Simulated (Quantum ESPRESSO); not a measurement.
# GaN (4H polytype, cell built by hand): band edges, effective masses and transport, part 4 of 6

Wanted: the gap, valleys, effective masses and constant-relaxation-time transport of GaN (4H polytype, cell built by hand).

Quantum ESPRESSO 7.5; DFT PBEsol, scalar-relativistic, plane waves, GBRV ultrasoft pseudopotentials.

So far, gap on the ground-state mesh (eV): step 2 (a first look on a coarse mesh) 1.74; step 3 (relaxation) 1.82. The relaxed cell has a = 3.180, c = 10.374 Å (conventional setting).

## (5) Bands over the whole zone

A mesh of 18×18×6 points at fixed density shows where the extrema lie and feeds the interpolation.

nscf.in reads:

```
&CONTROL
  verbosity = 'high'
  calculation = 'nscf'
  prefix      = 'x'
  outdir      = './tmp'
  pseudo_dir  = './pseudo'
/
&SYSTEM
  nbnd = 62
  ibrav       = 0
  nat         = 8
  ntyp        = 2
  ecutwfc     = 45.0
  ecutrho     = 270.0
  occupations = 'fixed'
/
&ELECTRONS
  diago_full_acc = .true.
  diago_thr_init = 1.0d-9
  conv_thr         = 1.0d-12
  mixing_beta      = 0.7
  electron_maxstep = 100
/
ATOMIC_SPECIES
 Ga     69.7230  Ga.upf
 N      14.0070  N.upf
CELL_PARAMETERS angstrom
     3.179877514    0.000000000    0.000000000
    -1.589938757    2.753854708    0.000000000
     0.000000000    0.000000000   10.374383740
ATOMIC_POSITIONS crystal
 Ga     0.666666667   0.333333333  -0.000055370
 Ga     0.000000000   0.000000000   0.249673465
 Ga     0.333333333   0.666666667   0.499944630
 Ga     0.000000000   0.000000000   0.749673465
 N      0.666666667   0.333333333   0.187770782
 N      0.000000000   0.000000000   0.437611123
 N      0.333333333   0.666666667   0.687770782
 N      0.000000000   0.000000000   0.937611123
K_POINTS automatic
 18 18 6 0 0 0
```

Command:

```bash
$ OMP_NUM_THREADS=1 mpirun -n 4 pw.x -nk 4 -in nscf.in > nscf.out
```

What it wrote:

```text
[banner, memory and clock lines left out]
Program PWSCF v.7.5

     Atomic positions and unit cell read from directory:
     ./tmp/x.save/

     Message from routine setup:
     using ibrav=0 with symmetry is DISCOURAGED, use correct ibrav instead

     G-vector sticks info

     bravais-lattice index     =            0
     lattice parameter (alat)  =       6.0091  a.u.
     unit-cell volume          =     613.0704 (a.u.)^3
     number of atoms/cell      =            8
     number of atomic types    =            2
     number of electrons       =        96.00
     number of Kohn-Sham states=           62
     kinetic-energy cutoff     =      45.0000  Ry
     charge density cutoff     =     270.0000  Ry
     Exchange-correlation= SLA  PW   PSX  PSC
                           (   1   4  10   8   0   0   0)

     celldm(1)=   6.009098  celldm(2)=   0.000000  celldm(3)=   0.000000
     celldm(4)=   0.000000  celldm(5)=   0.000000  celldm(6)=   0.000000

     crystal axes: (cart. coord. in units of alat)
               a(1) = (   1.000000   0.000000   0.000000 )
               a(2) = (  -0.500000   0.866025   0.000000 )
               a(3) = (   0.000000   0.000000   3.262510 )

     reciprocal axes: (cart. coord. in units 2 pi/alat)
               b(1) = (  1.000000  0.577350 -0.000000 )
               b(2) = (  0.000000  1.154701  0.000000 )
               b(3) = (  0.000000 -0.000000  0.306512 )

     PseudoPot. # 1 for Ga read from file:
     ./pseudo/Ga.upf
     Pseudo is Ultrasoft + core correction, Zval = 19.0
     Using radial grid of  871 points,  6 beta functions with:
                l(1) =   0
                l(2) =   0
                l(3) =   1
                l(4) =   1
                l(5) =   2
                l(6) =   2
     Q(r) pseudized with  8 coefficients,  rinner =    1.250   1.250   1.250
                                                       1.250   1.250

     PseudoPot. # 2 for N  read from file:
     ./pseudo/N.upf
     Pseudo is Ultrasoft + core correction, Zval =  5.0
     Using radial grid of  729 points,  4 beta functions with:
                l(1) =   0
                l(2) =   0
                l(3) =   1
                l(4) =   1
     Q(r) pseudized with  8 coefficients,  rinner =    0.900   0.900   0.900

     atomic species   valence    mass     pseudopotential
     Ga               19.00    69.72300     Ga( 1.00)
     N                 5.00    14.00700     N ( 1.00)

     12 Sym. Ops. (no inversion) found ( 6 have fractional translation)

   Cartesian axes

     site n.     atom                  positions (alat units)
         1        Ga     tau(   1) = (   0.5000000   0.2886751  -0.0001806  )
         2        Ga     tau(   2) = (   0.0000000   0.0000000   0.8145623  )
         3        Ga     tau(   3) = (  -0.0000000   0.5773503   1.6310746  )
         4        Ga     tau(   4) = (   0.0000000   0.0000000   2.4458175  )
         5        N      tau(   5) = (   0.5000000   0.2886751   0.6126041  )
         6        N      tau(   6) = (   0.0000000   0.0000000   1.4277109  )
         7        N      tau(   7) = (  -0.0000000   0.5773503   2.2438594  )
         8        N      tau(   8) = (   0.0000000   0.0000000   3.0589661  )

   Crystallographic axes

     site n.     atom                  positions (cryst. coord.)
         1        Ga     tau(   1) = (  0.6666667  0.3333333 -0.0000554  )
         2        Ga     tau(   2) = (  0.0000000  0.0000000  0.2496735  )
         3        Ga     tau(   3) = (  0.3333333  0.6666667  0.4999446  )
         4        Ga     tau(   4) = (  0.0000000  0.0000000  0.7496735  )
         5        N      tau(   5) = (  0.6666667  0.3333333  0.1877708  )
         6        N      tau(   6) = (  0.0000000  0.0000000  0.4376111  )
         7        N      tau(   7) = (  0.3333333  0.6666667  0.6877708  )
         8        N      tau(   8) = (  0.0000000  0.0000000  0.9376111  )

     number of k points=   148
                       cart. coord. in units 2pi/alat
        k(    1) = (   0.0000000   0.0000000   0.0000000), wk =   0.0010288
        k(    2) = (   0.0000000   0.0000000   0.0510854), wk =   0.0020576
        k(    3) = (   0.0000000   0.0000000   0.1021708), wk =   0.0020576
        k(    4) = (   0.0000000   0.0000000  -0.1532562), wk =   0.0010288
        k(    5) = (   0.0000000   0.0641500   0.0000000), wk =   0.0061728
        k(    6) = (   0.0000000   0.0641500   0.0510854), wk =   0.0123457
        [...]

                       cryst. coord.
        k(    1) = (   0.0000000   0.0000000   0.0000000), wk =   0.0010288
        k(    2) = (   0.0000000   0.0000000   0.1666667), wk =   0.0020576
        k(    3) = (   0.0000000   0.0000000   0.3333333), wk =   0.0020576
        k(    4) = (   0.0000000   0.0000000  -0.5000000), wk =   0.0010288
        k(    5) = (   0.0000000   0.0555556   0.0000000), wk =   0.0061728
        k(    6) = (   0.0000000   0.0555556   0.1666667), wk =   0.0123457
        [...]

     Dense  grid:    46003 G-vectors     FFT dimensions: (  32,  32, 108)

     Smooth grid:    24953 G-vectors     FFT dimensions: (  25,  25,  90)

     Dynamical RAM for                 wfc:       2.96 MB

     Dynamical RAM for     wfc (w. buffer):       2.96 MB

     Dynamical RAM for           str. fact:       1.40 MB

     Dynamical RAM for           local pot:       0.00 MB

     Dynamical RAM for          nlocal pot:       4.96 MB

     Dynamical RAM for                qrad:       2.64 MB

     Dynamical RAM for          rho,v,vnew:       4.64 MB

     Dynamical RAM for           G-vectors:       2.82 MB

     Dynamical RAM for          h,s,v(r/c):       0.70 MB

     Dynamical RAM for          <psi|beta>:       0.10 MB

     Dynamical RAM for                 psi:       5.91 MB

     Dynamical RAM for                hpsi:       5.91 MB

     Dynamical RAM for                spsi:       5.91 MB

     Dynamical RAM for      wfcinit/wfcrot:       6.00 MB

     Dynamical RAM for           addusdens:      33.87 MB

     Check: negative core charge=   -0.000001

     The potential is recalculated from file :
     ./tmp/x.save/charge-density

     Starting wfcs are   64 randomized atomic wfcs

     Band Structure Calculation
     Davidson diagonalization with overlap

     Computing kpt #:     1  of    37 on this pool

     Computing kpt #:     2  of    37 on this pool

     Computing kpt #:     3  of    37 on this pool

     Computing kpt #:     4  of    37 on this pool

     Computing kpt #:     5  of    37 on this pool

     Computing kpt #:     6  of    37 on this pool

     Computing kpt #:     7  of    37 on this pool

     Computing kpt #:     8  of    37 on this pool

     Computing kpt #:     9  of    37 on this pool

     Computing kpt #:    10  of    37 on this pool

     Computing kpt #:    11  of    37 on this pool

     Computing kpt #:    12  of    37 on this pool

     Computing kpt #:    13  of    37 on this pool

     Computing kpt #:    14  of    37 on this pool

     Computing kpt #:    15  of    37 on this pool

     Computing kpt #:    16  of    37 on this pool

[...]
Computing kpt #:    30  of    37 on this pool

     Computing kpt #:    31  of    37 on this pool

     Computing kpt #:    32  of    37 on this pool

     Computing kpt #:    33  of    37 on this pool

     Computing kpt #:    34  of    37 on this pool

     Computing kpt #:    35  of    37 on this pool

     Computing kpt #:    36  of    37 on this pool

     Computing kpt #:    37  of    37 on this pool

     ethr =  1.00E-09,  avg # of iterations = 31.2

     End of band structure calculation

          k = 0.0000 0.0000 0.0000 (  3089 PWs)   bands (ev):

   -81.6843 -81.6843 -81.6843 -81.6839 -81.6839 -81.6837 -81.6571 -81.6570
   -81.6540 -81.6540 -81.6540 -81.6540  -5.1802  -4.6054  -4.5915  -4.2101
    -2.5874  -2.5807  -2.5807  -2.5560  -2.5560  -2.5168  -2.5168  -2.5040
    -2.5040  -2.2779  -2.2779  -2.2725  -2.2725  -2.2450  -2.2318  -2.2243
    -2.2243  -2.2045  -2.2045  -0.9786   3.6630   6.9326   6.9459   9.8101
     9.8101  10.2763  10.2763  10.3136  10.3136  10.8070  10.8305  10.8305
    12.6461  14.8197  15.1335  15.2439  19.2101  19.5468  19.7003  20.8566
    20.8566  20.9101  20.9101  21.3060  21.7649  21.7649

          k = 0.0000 0.0000 0.0511 (  3126 PWs)   bands (ev):

   -81.6845 -81.6844 -81.6844 -81.6842 -81.6841 -81.6841 -81.6576 -81.6573
   -81.6543 -81.6543 -81.6541 -81.6541  -5.1592  -4.7382  -4.4725  -4.2188
    -2.5820  -2.5792  -2.5792  -2.5579  -2.5579  -2.5158  -2.5158  -2.5048
    -2.5048  -2.3773  -2.2774  -2.2774  -2.2727  -2.2727  -2.2231  -2.2231
    -2.2059  -2.2059  -2.0470  -1.0573   3.7997   6.1550   7.7366   9.8259
     9.8259  10.1641  10.1641  10.4292  10.4292  10.5531  10.8112  10.8112
    12.8620  14.6418  15.1991  15.2494  19.2483  19.6496  19.6702  20.8714
    20.8714  20.9176  20.9176  21.1645  21.7530  21.7530

          k = 0.0000 0.0000 0.1022 (  3126 PWs)   bands (ev):

   -81.6845 -81.6844 -81.6844 -81.6842 -81.6841 -81.6841 -81.6577 -81.6572
   -81.6543 -81.6543 -81.6541 -81.6541  -5.0978  -4.8770  -4.3704  -4.2462
[...]
20.9050  20.9050  20.9312  20.9312  21.7334  21.7334

          k = 0.0000 0.0000-0.1533 (  3114 PWs)   bands (ev):

[...]
13.8136  13.8136  15.2717  15.2717  19.4690  19.4690  20.3552  20.3552
    20.9307  20.9307  20.9307  20.9307  21.7400  21.7400

     [... levels at further points cut ...]
          k = 0.3333 0.5774-0.1533 (  3108 PWs)   bands (ev):

   -81.6852 -81.6852 -81.6851 -81.6851 -81.6839 -81.6839 -81.6570 -81.6570
   -81.6551 -81.6551 -81.6550 -81.6550  -4.0682  -4.0682  -4.0459  -4.0459
    -2.5191  -2.5191  -2.4108  -2.4108  -2.3982  -2.3982  -2.3734  -2.3734
    -2.3072  -2.3072  -2.2802  -2.2802  -2.2623  -2.2623  -2.2243  -2.2243
    -0.5169  -0.5169  -0.4823  -0.4823   4.7276   4.7276   4.9449   4.9449
     6.2441   6.2441   7.0391   7.0391   8.5904   8.5904   8.8620   8.8620
    16.2385  16.2385  17.9811  17.9811  18.2902  18.2902  18.5785  18.5785
    20.0494  20.0494  21.0592  21.0592  22.8862  22.8862

     highest occupied, lowest unoccupied level (ev):    10.8305   12.6461

     XML data file, pseudopotentials, collected wavefunctions
```

Elapsed: 1.8 min, on 4 MPI ranks of Arm Neoverse V1, shared host; peak memory 0.09 GiB; 7.1 min of CPU time.

This step gave:

- gap on the band mesh: 1.816 eV

(Continued in part 5 of 6.)

[Launcher and loader lines and one remark on files are left out of these logs.]

[Logs are printed without paths, hosts, clocks, repeated set-up lines and the standing remarks that a program may print on its own settings, such as how far it seeks lower states.]

[Hosts, paths, dates, database ids (printed as entryN), source tags and the programs' standing remarks are cut or masked in the printed files.]
